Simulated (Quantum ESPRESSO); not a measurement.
```
Work function and surface energy of Cu(111) against thickness
1.0
     2.55266    0.00000    0.00000
     1.27633    2.21066    0.00000
     0.00000    0.00000   29.58964
Cu
8
Direct
  0.66667 0.66667 0.25347
  0.00000 0.00000 0.32391
  0.33333 0.33333 0.39434
  0.66667 0.66667 0.46478
  0.00000 0.00000 0.53522
  0.33333 0.33333 0.60566
  0.66667 0.66667 0.67609
  0.00000 0.00000 0.74653
# method: plane-wave DFT, PBE, GBRV ultrasoft pseudopotentials (and 1 further level or step)
# program: Quantum ESPRESSO 7.5
# settings of one run: cutoff 40 Ry, smearing, Marzari-Vanderbilt smearing, smearing width 0.02 Ry, SCF threshold 1.00e-7, metal on, maxstep 100, builder fcc111, a 3.61, (3, 4, 5, 6, 7, 8) layers, vacuum 7.5, k 12, k2 12, gbrv-pbe-1.5 potentials, 12×12×1 k-mesh, assume isolated esm, esm bc bc1
# cost: 2 runs, 16 min in all on 4 MPI ranks of Arm Neoverse V2, shared host (the runs of this entry)
# notes: The slabs are cut from the bulk at the tabulated lattice constant and not relaxed; the surface energy comes from a straight line through the energies of all but the thinnest slab.
# work function of the thickest slab, PBE, GBRV ultrasoft: 4.79 eV
# unrelaxed surface energy, PBE, GBRV ultrasoft: 1.28 J/m²
# work function of the thickest slab, RPBE, GBRV ultrasoft (made under PBE): 4.62 eV
# unrelaxed surface energy, RPBE, GBRV ultrasoft (made under PBE): 1.05 J/m²
```

[Logs are printed without paths, hosts, clocks, repeated set-up lines and the standing remarks that a program may print on its own settings, such as how far it seeks lower states.]

[Hosts, paths, dates, database ids (printed as entryN), source tags and the programs' standing remarks are cut or masked in the printed files.]

[Maps of the electrostatic potential energy from the unnamed code leave out the sawtooth potential of an applied field or a dipole correction, so their vacuum need not be flat; planar profiles and work functions include it.]
